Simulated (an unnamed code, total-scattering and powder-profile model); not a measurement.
**The PDF of LiZn4As3**

Space group R-3m (no. 166), a = 4.1584 Å, c = 31.3316 Å.

| site | atom | x | y | z |
| --- | --- | --- | --- | --- |
| 3a | As | 0 | 0 | 0 |
| 6c | As | 0 | 0 | 0.7808 |
| 6c | Zn | 0 | 0 | 0.7016 |
| 6c | Zn | 0 | 0 | 0.9038 |
| 3b | Li | 2/3 | 1/3 | 5/6 |

A made-up structure: cell and coordinates come from a PBE relaxation of a made-up starting structure.

G(r) = 4πr[ρ(r) − ρ₀] is calculated in real space: each pair gives a Gaussian of variance (Ui + Uj)(1 − δ₂/r² + Qbroad²r²) and weight bi bj/⟨b⟩², damped by exp(−(Qdamp r)²/2) and cut at Qmax. Settings: X-ray weights (bi = Z), Uiso As 0.0051, Zn 0.0059, Li 0.0089 Å², Qmax 27 Å⁻¹, Qdamp 0.02 Å⁻¹, Qbroad 0.02 Å⁻¹, δ₂ 2.5 Å², r up to 15.0 Å.

Q: Where are the maxima of G(r), and which pairs make the first ones?

| maximum (Å) | G (Å⁻²) | heaviest pairs near it |
| --- | --- | --- |
| 2.50 | 4.0 | As–Zn 2.466 to 2.483 Å, 2.7 per As on average |
| 3.06 | 1.5 | Zn–Zn 3.075 Å, 3 per Zn on average; As–Zn 3.015 Å, 0.7 per As on average |
| 4.16 | 5.2 | Zn–Zn 4.158 Å, 6 per Zn on average; As–As 4.073 to 4.158 Å, 8 per As on average |

Weights bi bj/⟨b⟩² an atom pair: As–As 1.41, As–Zn 1.29, As–Li 0.13, Zn–Zn 1.17, Zn–Li 0.12, Li–Li 0.01.

Further pairs under 3.3 Å, not among the heaviest above: As–Zn 2.638 Å, 2 per As; As–Li 2.910 Å, 2 per As; Zn–Zn 3.248 Å, 1.5 per Zn; Zn–Li 3.261 Å, 1.5 per Zn.

Maxima of clear prominence from the shortest distance on, r in Å (G in Å⁻²): 2.50 (4.0), 3.06 (1.5), 4.16 (5.2), 4.85 (4.1), 5.16 (2.8), 5.69 (-0.6), 6.39 (2.4), 7.23 (2.5), 7.59 (2.6), 8.25 (0.2), 8.73 (2.8), 9.27 (-0.6), 9.68 (1.2), 10.68 (2.6), 10.99 (0.9), 11.37 (2.3), 12.20 (0.9), 12.76 (3.8), 13.50 (0.8), 14.79 (4.3).

Measured cost: 63 s on 4 threads of AMD EPYC 7R13 (Zen 3), shared host (unnamed code, cell relaxation, PBE, LiZn4As3, 8 atoms, k-mesh 8×8×8, cutoff 420 eV).

[A formula made up here can match a known compound.]
